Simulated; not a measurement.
# Cu(111) / 1 layer hBN / Ni(111): current against voltage

How does Cu(111) / 1 layer hBN / Ni(111) conduct as the bias rises, and where does the voltage fall?

Main program and level: unnamed code; plane-wave DFT, PBE+D3(BJ), PAW files, collinear spin; relaxation of a short slab with its lowest layers held; PAW set soft_1, in the first sound run; inputs show where later runs differ.

### Step 1. Starting point

The cell holds 10 atoms: 4 Cu, 1 N, 1 B and 4 Ni. Its edges and angles: a = 2.556 Å, b = 2.556 Å, c = 32.362 Å, α = 90.0°, β = 90.0°, γ = 120.0°. It derives from BN and Cu and Ni. Vacuum lies along c.

Structure file:

```cif
data_structure
_symmetry_space_group_name_H-M 'P 1'
_symmetry_Int_Tables_number 1
_cell_length_a 2.5562
_cell_length_b 2.5562
_cell_length_c 32.3617
_cell_angle_alpha 90.000
_cell_angle_beta 90.000
_cell_angle_gamma 120.000
_cell_volume 183.12
loop_
_atom_site_label
_atom_site_type_symbol
_atom_site_fract_x
_atom_site_fract_y
_atom_site_fract_z
_atom_site_occupancy
Cu1 Cu 0.00000 0.00000 0.18540 1
Cu2 Cu 0.33333 0.66667 0.24990 1
Cu3 Cu 0.66667 0.33333 0.31439 1
Cu4 Cu 0.00000 0.00000 0.37888 1
N5 N 0.00000 0.00000 0.47776 1
B6 B 0.33333 0.66667 0.47776 1
Ni7 Ni 0.00000 0.00000 0.54266 1
Ni8 Ni 0.33333 0.66667 0.60240 1
Ni9 Ni 0.66667 0.33333 0.66215 1
Ni10 Ni 0.00000 0.00000 0.72189 1
```

### Step 2. Relaxation of a short slab

The distances at the junction aren't known in advance. A short slab of four layers a side finds them cheaply; its lowest layers are held. D3(BJ) dispersion is added in case the barrier binds weakly; it also acts between the metal's atoms, where it tends to overbind.

d

input.yaml reads:

```yaml
crystal:
  lattice:
    - [2.5561627297, 0.0, 0.0]
    - [-1.2780813649, 2.2137018601, 0.0]
    - [0.0, 0.0, 32.3617396699]
  atoms:
    - { symbol: Cu, position: [0.0, 0.0, 0.1854041242] }
    - { symbol: Cu, position: [0.3333333333, 0.6666666667, 0.2498968909] }
    - { symbol: Cu, position: [0.6666666667, 0.3333333333, 0.3143896577] }
    - { symbol: Cu, position: [0.0, 0.0, 0.3788824245] }
    - { symbol: "N", position: [0.0, 0.0, 0.4777646241] }
    - { symbol: B, position: [0.3333333333, 0.6666666667, 0.4777646241] }
    - { symbol: Ni, position: [0.0, 0.0, 0.5426560675], spin: 1.0 }
    - { symbol: Ni, position: [0.3333333333, 0.6666666667, 0.6024019829], spin: 1.0 }
    - { symbol: Ni, position: [0.6666666667, 0.3333333333, 0.6621478983], spin: 1.0 }
    - { symbol: Ni, position: [0.0, 0.0, 0.7218938138], spin: 1.0 }
magnetization:
  spin_polarized: true
kpoints:
  mp_grid: { grid: [11, 11, 1] }
hamiltonian:
  xc: pbe
  dispersion: d3bj
  pseudopotentials: { kind: paw, paw: { folder: soft_1 } }
scf:
  occupations: { method: fermi_dirac, width: 0.1 }
relax:
  f_tol: 0.03
  max_steps: 80
  constraints: [{ sites: [0, 1] }]
output:
  write_potential: true
  write_density: true
  volumetric_format: npy
```

On the command line:

```
$ dft run input.yaml --threads 4 --pin off --max-ram 15360MiB --backend cpu --events-out ev --progress --plain --runs-dir out
```

Numbers of over 12 decimals in the logs are rounded to 6 here.

The log of the run:

```text
Engine: dft, aarch64-unknown-linux-gnu
Pseudopotentials: kind: paw
Pseudopotential: Cu, paw, valence charge 19, recommended cutoff 420 eV (normal), soft_1/Cu.paw
Pseudopotential: N, paw, valence charge 5, recommended cutoff 420 eV (normal), soft_1/N.paw
Pseudopotential: B, paw, valence charge 3, recommended cutoff 420 eV (normal), soft_1/B.paw
Pseudopotential: Ni, paw, valence charge 18, recommended cutoff 420 eV (normal), soft_1/Ni.paw
Functional definition: PBE
  parameter kappa = 0.804
  parameter beta = 0.066725
  exchange = pbe_x(kappa = kappa, mu = beta*pi^2/3)
  correlation = pbe_c(beta = beta)
Crystal: 10 atoms, lattice volume = 183.122 Å³
Basis set: ecut = 420 eV, 3655 PW (Γ), exchange–correlation on 36×36×450 points (8 copies of the dense FFT grid, shifted against one another)
Bands: 96, of which v1, the nominal top of the filled ones, is band 78 counted from 1 (77 counted from 0)
Symmetry: 6 space group operations
Space group: P3m1 (ITA 156), of the structure as read, at distance tolerance 5.7e-5 Å
Magnetic group: BNS 156.49 (UNI 1279), of the structure as read, at distance tolerance 5.7e-5 Å
k-points: 16 of 121 (time reversal used)
Non-local potential: Cu, projectors of the file, l = 0: 3, l = 1: 2, l = 2: 3, l = 3: 1
Non-local potential: N, projectors of the file, l = 0: 2, l = 1: 2, l = 2: 1
Non-local potential: B, projectors of the file, l = 0: 2, l = 1: 2, l = 2: 1
Non-local potential: Ni, projectors of the file, l = 0: 3, l = 1: 2, l = 2: 3, l = 3: 1
PAW form: soft (Blöchl's): semilocal exchange-correlation on the pseudo side does not see the compensation charge
PAW one-centre angular grid: Cu, 590 points (default); XC on 64 Gauss nodes
PAW one-centre angular grid: N, 110 points (default); XC on 64 Gauss nodes
PAW one-centre angular grid: B, 110 points (default); XC on 64 Gauss nodes
PAW one-centre angular grid: Ni, 590 points (default); XC on 64 Gauss nodes
Starting moments: Σ|m| = 4 μB on 4 of 10 sites
Initial wavefunctions: pseudopotential atomic-orbital guess
Functional: x = pbe(κ = 0.804, μ = 0.219515), c = pbe(β = 0.066725)
SCF iter   1: F=—  HF=-50403.877667 eV  |F-HF|=—  |Δ(HF+E_count)|=         —  Δρ=1.39e-1 (↑1.31e-1 ↓1.39e-1)  dr2=9.06e2  dr2_m=6.69e-1  M=2.427 μB ∫|m|=2.629 μB  β_m=0.30  ethr=3.10e-3  ⟨swp⟩=7.4  Hψ=13118  notcnv=0  defer=55
Mixer restart at iter 1: flushing history
preconditioner: auto → LDOS  [metal: Δε(μ)=0.001 eV  Ē_g=8.076 eV  σ=0.100 eV  W_gap=0.00  n_scr=26 (ndim 8)  ℏωp=26.3 eV  f_vac=0.374  D(μ)=19.14/eV (n_scr^D=242)]
spin=Collinear: LDOS preconditioning applied to the charge; magnetization (m = ρ↑ − ρ↓) channel mixes plain (no charge-response kernel on spin).
SCF iter   2: F=—  HF=-50400.349688 eV  |F-HF|=—  |Δ(HF+E_count)|=    3.53e0  Δρ=6.05e-2 (↑4.33e-2 ↓6.05e-2)  dr2=2.71e2  dr2_m=2.57e-1  M=2.438 μB ∫|m|=2.719 μB  β_m=0.32  ethr=3.10e-3  ⟨swp⟩=2.9  Hψ=6665  notcnv=0  defer=155
SCF iter   3: F=—  HF=-50402.942303 eV  |F-HF|=—  |Δ(HF+E_count)|=    2.59e0  Δρ=5.88e-2 (↑5.64e-2 ↓5.88e-2)  dr2=1.18e2  dr2_m=6.36e-2  M=2.456 μB ∫|m|=2.779 μB  β_m=0.28  ethr=3.10e-3  ⟨swp⟩=2.8  Hψ=6199  notcnv=0  defer=162
SCF iter   4: F=—  HF=-50403.044466 eV  |F-HF|=—  |Δ(HF+E_count)|=   1.02e-1  Δρ=1.82e-2 (↑1.54e-2 ↓1.82e-2)  dr2=2.62e1  dr2_m=1.91e-2  M=2.297 μB ∫|m|=2.681 μB  β_m=0.40  ethr=3.10e-3  ⟨swp⟩=2.1  Hψ=5114  notcnv=0  defer=175
SCF iter   5: F=—  HF=-50403.498304 eV  |F-HF|=—  |Δ(HF+E_count)|=   4.54e-1  Δρ=9.39e-3 (↑9.39e-3 ↓8.82e-3)  dr2=2.57e0  dr2_m=4.24e-3  M=2.304 μB ∫|m|=2.670 μB  β_m=0.49  ethr=3.10e-3  ⟨swp⟩=1.8  Hψ=3675  notcnv=0  defer=186
SCF iter   6: F=—  HF=-50403.593761 eV  |F-HF|=—  |Δ(HF+E_count)|=   9.55e-2  Δρ=6.74e-3 (↑5.00e-3 ↓6.74e-3)  dr2=1.58e-1  dr2_m=1.41e-2  M=2.338 μB ∫|m|=2.690 μB  β_m=0.53  ethr=1.65e-3  ⟨swp⟩=2.1  Hψ=3448  notcnv=0  defer=197
SCF iter   7: F=—  HF=-50403.646298 eV  |F-HF|=—  |Δ(HF+E_count)|=         —  Δρ=6.34e-3 (↑6.34e-3 ↓6.05e-3)  dr2=1.41e-1  dr2_m=2.22e-2  M=2.483 μB ∫|m|=2.853 μB  β_m=0.53  ethr=1.01e-4  ⟨swp⟩=2.3  Hψ=5828  notcnv=0  defer=215
SCF iter   8: F=—  HF=-50403.636113 eV  |F-HF|=—  |Δ(HF+E_count)|=   1.02e-2  Δρ=2.81e-3 (↑2.64e-3 ↓2.81e-3)  dr2=1.06e-1  dr2_m=3.37e-3  M=2.498 μB ∫|m|=2.873 μB  β_m=0.49  ethr=9.05e-5  ⟨swp⟩=2.0  Hψ=5291  notcnv=0  defer=212
SCF iter   9: F=—  HF=-50403.634559 eV  |F-HF|=—  |Δ(HF+E_count)|=   1.55e-3  Δρ=3.03e-3 (↑3.03e-3 ↓2.72e-3)  dr2=1.07e-1  dr2_m=1.28e-3  M=2.495 μB ∫|m|=2.875 μB  β_m=0.44  ethr=6.82e-5  ⟨swp⟩=2.0  Hψ=4623  notcnv=0  defer=213
SCF iter  10: F=—  HF=-50403.631916 eV  |F-HF|=—  |Δ(HF+E_count)|=   2.64e-3  Δρ=6.45e-4 (↑6.45e-4 ↓5.09e-4)  dr2=7.65e-3  dr2_m=2.73e-4  M=2.514 μB ∫|m|=2.901 μB  β_m=0.58  ethr=6.82e-5  ⟨swp⟩=1.7  Hψ=3435  notcnv=0  defer=222
SCF iter  11: F=—  HF=-50403.631747 eV  |F-HF|=—  |Δ(HF+E_count)|=   1.69e-4  Δρ=2.24e-4 (↑2.21e-4 ↓2.24e-4)  dr2=2.61e-4  dr2_m=2.78e-6  M=2.523 μB ∫|m|=2.915 μB  β_m=0.52  ethr=4.90e-6  ⟨swp⟩=1.9  Hψ=4388  notcnv=0  defer=221
SCF iter  12: F=—  HF=-50403.631806 eV  |F-HF|=—  |Δ(HF+E_count)|=   5.87e-5  Δρ=1.66e-4 (↑1.40e-4 ↓1.66e-4)  dr2=9.49e-5  dr2_m=5.08e-6  M=2.522 μB ∫|m|=2.915 μB  β_m=0.43  ethr=1.67e-7  ⟨swp⟩=2.3  Hψ=5043  notcnv=0  defer=221
SCF iter  13: F=—  HF=-50403.631811 eV  |F-HF|=—  |Δ(HF+E_count)|=   4.51e-6  Δρ=5.27e-5 (↑4.30e-5 ↓5.27e-5)  dr2=9.51e-6  dr2_m=1.98e-6  M=2.522 μB ∫|m|=2.915 μB  β_m=0.47  ethr=6.08e-8  ⟨swp⟩=2.0  Hψ=4938  notcnv=0  defer=221
SCF iter  14: F=—  HF=-50403.631827 eV  |F-HF|=—  |Δ(HF+E_count)|=   1.69e-5  Δρ=6.51e-5 (↑4.19e-5 ↓6.51e-5)  dr2=5.43e-5  dr2_m=1.04e-6  M=2.523 μB ∫|m|=2.916 μB  β_m=0.40  ethr=6.10e-9  ⟨swp⟩=2.9  Hψ=6112  notcnv=0  defer=221
SCF iter  15: F=-50403.631825 eV  HF=-50403.631828 eV  |F-HF|=2.61e-6  |Δ(HF+E_count)|=   5.52e-7  Δρ=2.13e-5 (↑9.63e-6 ↓2.13e-5)  dr2=3.17e-6  dr2_m=1.37e-7  M=2.522 μB ∫|m|=2.916 μB  ethr=6.10e-9  ⟨swp⟩=10.1  Hψ=26336  notcnv=0
SCF 1 converged in 15 iterations: F = -50403.631825 eV  dr2 = 3.17e-6
  greatest PAW one-centre occupation: 1.001 electrons in one spin orbital (limit 2), on the Ni atom at site 6 (counted from 0), in its partial waves of l = 1
relax step   1: F+E_penalty+E_count = -50403.63182536 eV  Δ(F+E_penalty+E_count) = +0.000e0 eV  max|allowed force component| = 6.995e-1 eV/Å  Δτ_max = 0.0000 Å  (15 SCF iters, dr2 threshold 2.25e-5 eV, accepted)
Initial density: handed on by an earlier stage of this run
Starting moments: Σ|m| = 4 μB on 4 of 10 sites; this step starts from the density that it was given
Initial wavefunctions: those handed on with the density
[...]
spin=Collinear: LDOS preconditioning applied to the charge; magnetization (m = ρ↑ − ρ↓) channel mixes plain (no charge-response kernel on spin).
SCF iter   2: F=—  HF=-50403.724276 eV  |F-HF|=—  |Δ(HF+E_count)|=   9.40e-4  Δρ=7.21e-4 (↑7.21e-4 ↓6.23e-4)  dr2=4.72e-3  dr2_m=4.09e-4  M=2.437 μB ∫|m|=2.816 μB  β_m=0.49  ethr=1.26e-5  ⟨swp⟩=2.0  Hψ=5035  notcnv=0  defer=199
SCF iter   3: F=—  HF=-50403.724265 eV  |F-HF|=—  |Δ(HF+E_count)|=   1.05e-5  Δρ=5.01e-4 (↑3.52e-4 ↓5.01e-4)  dr2=4.03e-4  dr2_m=1.35e-4  M=2.440 μB ∫|m|=2.818 μB  β_m=0.50  ethr=3.02e-6  ⟨swp⟩=2.0  Hψ=4206  notcnv=0  defer=198
SCF iter   4: F=—  HF=-50403.724315 eV  |F-HF|=—  |Δ(HF+E_count)|=   4.92e-5  Δρ=2.77e-4 (↑2.77e-4 ↓2.63e-4)  dr2=4.69e-4  dr2_m=3.80e-5  M=2.440 μB ∫|m|=2.818 μB  β_m=0.47  ethr=2.58e-7  ⟨swp⟩=2.4  Hψ=5518  notcnv=0  defer=196
SCF iter   5: F=—  HF=-50403.724309 eV  |F-HF|=—  |Δ(HF+E_count)|=   6.03e-6  Δρ=8.04e-5 (↑7.72e-5 ↓8.04e-5)  dr2=3.08e-5  dr2_m=1.19e-6  M=2.441 μB ∫|m|=2.819 μB  β_m=0.41  ethr=2.58e-7  ⟨swp⟩=2.0  Hψ=4961  notcnv=0  defer=195
SCF iter   6: F=—  HF=-50403.724309 eV  |F-HF|=—  |Δ(HF+E_count)|=   8.35e-7  Δρ=2.99e-5 (↑2.99e-5 ↓2.81e-5)  dr2=2.58e-6  dr2_m=7.83e-7  M=2.441 μB ∫|m|=2.819 μB  β_m=0.45  ethr=1.97e-8  ⟨swp⟩=2.9  Hψ=5614  notcnv=0  defer=194
SCF iter   7: F=—  HF=-50403.724311 eV  |F-HF|=—  |Δ(HF+E_count)|=   1.56e-6  Δρ=1.51e-5 (↑1.51e-5 ↓1.42e-5)  dr2=3.08e-6  dr2_m=1.85e-7  M=2.441 μB ∫|m|=2.819 μB  β_m=0.48  ethr=1.65e-9  ⟨swp⟩=2.3  Hψ=5117  notcnv=0  defer=192
SCF iter   8: F=—  HF=-50403.724312 eV  |F-HF|=—  |Δ(HF+E_count)|=   7.21e-7  Δρ=9.59e-6 (↑9.59e-6 ↓8.04e-6)  dr2=2.80e-6  dr2_m=7.35e-8  M=2.441 μB ∫|m|=2.819 μB  β_m=0.51  ethr=1.65e-9  ⟨swp⟩=1.5  Hψ=3137  notcnv=0  defer=192
SCF iter   9: F=—  HF=-50403.724312 eV  |F-HF|=—  |Δ(HF+E_count)|=   2.65e-7  Δρ=1.06e-5 (↑1.06e-5 ↓7.45e-6)  dr2=1.40e-6  dr2_m=6.23e-8  M=2.441 μB ∫|m|=2.819 μB  β_m=0.49  ethr=1.65e-9  ⟨swp⟩=1.8  Hψ=3153  notcnv=0  defer=192
SCF iter  10: F=—  HF=-50403.724312 eV  |F-HF|=—  |Δ(HF+E_count)|=   7.75e-9  Δρ=5.64e-6 (↑5.64e-6 ↓5.20e-6)  dr2=4.88e-8  dr2_m=3.46e-8  M=2.441 μB ∫|m|=2.819 μB  β_m=0.56  ethr=8.95e-10  ⟨swp⟩=2.0  Hψ=3913  notcnv=0  defer=192
SCF iter  11: F=—  HF=-50403.724312 eV  |F-HF|=—  |Δ(HF+E_count)|=   2.90e-8  Δρ=3.04e-6 (↑3.04e-6 ↓2.88e-6)  dr2=6.28e-8  dr2_m=1.99e-9  M=2.441 μB ∫|m|=2.819 μB  β_m=0.52  ethr=3.13e-11  ⟨swp⟩=2.9  Hψ=6369  notcnv=0  defer=192
SCF iter  12: F=—  HF=-50403.724312 eV  |F-HF|=—  |Δ(HF+E_count)|=   1.48e-8  Δρ=1.49e-6 (↑1.49e-6 ↓1.36e-6)  dr2=3.62e-8  dr2_m=8.18e-10  M=2.441 μB ∫|m|=2.819 μB  β_m=0.43  ethr=3.13e-11  ⟨swp⟩=2.0  Hψ=5038  notcnv=0  defer=192
SCF iter  13: F=—  HF=-50403.724312 eV  |F-HF|=—  |Δ(HF+E_count)|=   1.02e-8  Δρ=7.60e-6 (↑9.93e-7 ↓7.60e-6)  dr2=4.19e-7  dr2_m=1.88e-8  M=2.441 μB ∫|m|=2.819 μB  β_m=0.41  ethr=2.32e-11  ⟨swp⟩=1.5  Hψ=3091  notcnv=0  defer=192
SCF iter  14: F=—  HF=-50403.724312 eV  |F-HF|=—  |Δ(HF+E_count)|=  7.42e-10  Δρ=6.69e-6 (↑9.06e-7 ↓6.69e-6)  dr2=3.39e-7  dr2_m=1.42e-8  M=2.441 μB ∫|m|=2.819 μB  β_m=0.41  ethr=2.32e-11  ⟨swp⟩=1.2  Hψ=3078  notcnv=0  defer=192
SCF iter  15: F=-50403.724312 eV  HF=-50403.724312 eV  |F-HF|=7.76e-8  |Δ(HF+E_count)|=   2.08e-9  Δρ=3.15e-6 (↑4.07e-7 ↓3.15e-6)  dr2=7.96e-8  dr2_m=3.33e-9  M=2.441 μB ∫|m|=2.819 μB  ethr=2.32e-11  ⟨swp⟩=7.3  Hψ=17999  notcnv=0
SCF 7 converged in 15 iterations: F = -50403.724312 eV  dr2 = 7.96e-8
relax step   7: F+E_penalty+E_count = -50403.72431190 eV  Δ(F+E_penalty+E_count) = -1.192e-4 eV  max|allowed force component| = 1.933e-2 eV/Å  Δτ_max = 0.0244 Å  (15 SCF iters, accepted)
NSCF: frozen V_eff on 16 k-points
the band table was solved once a step of the walk had ended and its energy, with any forces and stress, was formed, with the checks that follow a solve (15812 applications of the Hamiltonian). They found nothing against the state; the energy, forces and stress were not computed again (output.eigenvalues in the input reference)
WARN: The output density's exchange-correlation potential varies sharply where the density is thin. Do not read a vacuum level from v_tot or v_xc, or from such a field of the output density. On a cell that repeats whose density bears no net charge and no dipole along the vacuum's axis use v_es (v_loc + v_h of the components); under efield.dipole_correction with no amplitude use v_es + v_field, which holds any externa [...]
SCF converged after 15 iterations
Magnetization: 2.4412 μB (79.2206 up, 76.7794 down)
Absolute magnetization: 2.8232 μB (∫|ρ↑−ρ↓|, with the PAW one-centre terms)
Spin contamination: 0.0890 ħ² per cell (⟨S²⟩ above its minimum at these occupations)
Per-site moments (μB) at R_I (Å): [(0.00155102, 1.054417), (0.000456015, 1.038421041795), (0.00110743, 1.033960), (0.0031495, 1.033593), (0.00945095, 0.612311), (-0.0030322, 0.612311), (0.513848, 0.863100), (0.631339, 1.012512), (0.707294, 1.010656), (0.729195, 1.010656)]
Free energy (F): -50403.724312 eV
Harris-Foulkes:  -50403.724312 eV  (|F-HF|=7.76e-8)
Internal energy: -50403.455746 eV  (E = F + TS)
E sigma→0 (E₀):  -50403.590029 eV
Entropy (-TS):   -0.268566 eV (-26.857 meV/atom)
Fermi energy:    7.254291 eV
--- Per-component energies (eV) ---
  E_band       = -4089.175985
  E_kinetic    = 2582.470965
  E_local      = -370867.028666  (includes V_loc(G=0)·N_el)
  E_nonlocal   = 3140.784232
  E_hartree    = 183749.463511
  E_xc         = -816.002277
  E_vxc        = -1047.725337  (∫ρ·V_xc dr)
  E_paw        = -14099.969703  (= ΣΔE_a)
  E_vpaw       = -5396.705632  (= ΣTr[D̂ρ^β])
  E_aug_tail   = 0.008007  (compensation charges beyond the density's cutoff)
  E_ewald      = 145910.716254
  E_disp       = -3.898069  (pairwise vdW)
  E_smearing   = -0.268566  (= −TS)
  E_closure    = -0.000000  (closes the sum)
  Σ components = -50403.724312   (vs F -50403.724312, Δ=0.00e0)
--- Forces (eV/Å), atoms counted from 1 ---
  atom   1  Cu     0.00000000    -0.00000000     0.17849510
  atom   2  Cu     0.00000000     0.00000000    -0.18918547
  atom   3  Cu    -0.00000000    -0.00000000     0.01932850
  atom   4  Cu    -0.00000000     0.00000000    -0.01038011
  atom   5  N      0.00000000    -0.00000000    -0.01122926
  atom   6  B      0.00000000     0.00000000     0.00418822
  atom   7  Ni     0.00000000     0.00000000     0.00542227
  atom   8  Ni     0.00000000    -0.00000000     0.00002004
  atom   9  Ni    -0.00000000    -0.00000000     0.00160178
  atom  10  Ni    -0.00000000     0.00000000     0.00180532
  max |Σ_I F_I| component: 6.64e-5 eV/Å
--- Band table (eV; the first three rows and the last of 32) ---
  k-point 0 ↑: bands = [... 74 lower, 5.9846, 5.9846, 5.9928, 5.9928, 6.3366, 6.3366, 6.3874, 6.6132, ... 14 higher]
  k-point 1 ↑: bands = [... 74 lower, 5.8647, 5.8696, 6.0369, 6.0749, 6.1366, 6.3437, 6.5641, 6.6215, ... 14 higher]
  k-point 2 ↑: bands = [... 74 lower, 5.8150, 5.8312, 5.9435, 6.1190, 6.2536, 6.3662, 6.6423, 7.0946, ... 14 higher]
  k-point 15 ↓: bands = [... 74 lower, 7.3765, 7.4795, 8.9500, 9.7891, 10.1361, 10.7684, 10.9934, 11.3073, ... 14 higher]
--- Relaxed structure (7 steps of the walk, 7 accepted, 0 SCFs on fresh bases) ---
  F+E_penalty+E_count = -50403.72431190 eV   max|allowed force component| = 1.933e-2 eV/Å
  atoms:
    - { symbol: Cu, position: [-1.4802973661453342e-17, -2.5905203907947246e-17, 0.185404] }
    - { symbol: Cu, position: [0.333333, 0.666667, 0.249897] }
    - { symbol: Cu, position: [0.666667, 0.333333, 0.312916] }
    - { symbol: Cu, position: [-1.4802973661453327e-17, -2.5905203907947224e-17, 0.375523] }
    - { symbol: N, position: [-1.4802973661453244e-17, -2.5905203907947005e-17, 0.452950] }
    - { symbol: B, position: [0.333333, 0.666667, 0.457877] }
    - { symbol: Ni, position: [-1.480297366145326e-17, -2.5905203907947052e-17, 0.517606] }
    - { symbol: Ni, position: [0.333333, 0.666667, 0.578455] }
    - { symbol: Ni, position: [0.666667, 0.333333, 0.639063] }
    - { symbol: Ni, position: [-1.4802973661453265e-17, -2.5905203907947085e-17, 0.699496] }
```

The job ended after 2.8 min (4 threads of Arm Neoverse V2, shared host; peak memory 1 GiB; 11 min of CPU time).

Step by step:

```csv
step,energy less that of the first step (eV),largest force component (eV/Å)
1,0.0000,0.6995
2,-0.0457,0.3191
3,-0.0740,0.0852
4,-0.0856,0.0699
5,-0.0919,0.0509
6,-0.0924,0.0388
7,-0.0925,0.0193
```

Forces are held to the 6 operations that the run works with; a distortion that breaks them can't arise in this run.

The atoms that moved most (Å):

```csv
atom,dx,dy,dz,length
Ni7,0.000,0.000,-0.811,0.811
N5,0.000,0.000,-0.803,0.803
Ni8,0.000,0.000,-0.775,0.775
Ni9,0.000,0.000,-0.747,0.747
Ni10,0.000,0.000,-0.725,0.725
B6,0.000,0.000,-0.644,0.644
Cu4,0.000,0.000,-0.109,0.109
Cu3,0.000,0.000,-0.048,0.048
```

Numbers from this step:

```yaml
free_energy: -50403.7243 eV
energy_at_zero_smearing: -50403.5900 eV
fermi_energy: 7.254 eV
total_moment: 2.441 μB
absolute_magnetization: 2.823 μB
```

One spacing between layers goes from 3.20 Å at the start to 2.51 Å. The largest force component on a free atom ends at 0.019 eV/Å, under the tolerance of 0.03, after 7 steps.

(Part 1 of 2 ends here.)

[Logs are printed without paths, hosts, clocks, repeated set-up lines and the standing remarks that a program may print on its own settings, such as how far it seeks lower states.]

[Hosts, paths, dates, database ids (printed as entryN), source tags and the programs' standing remarks are cut or masked in the printed files.]
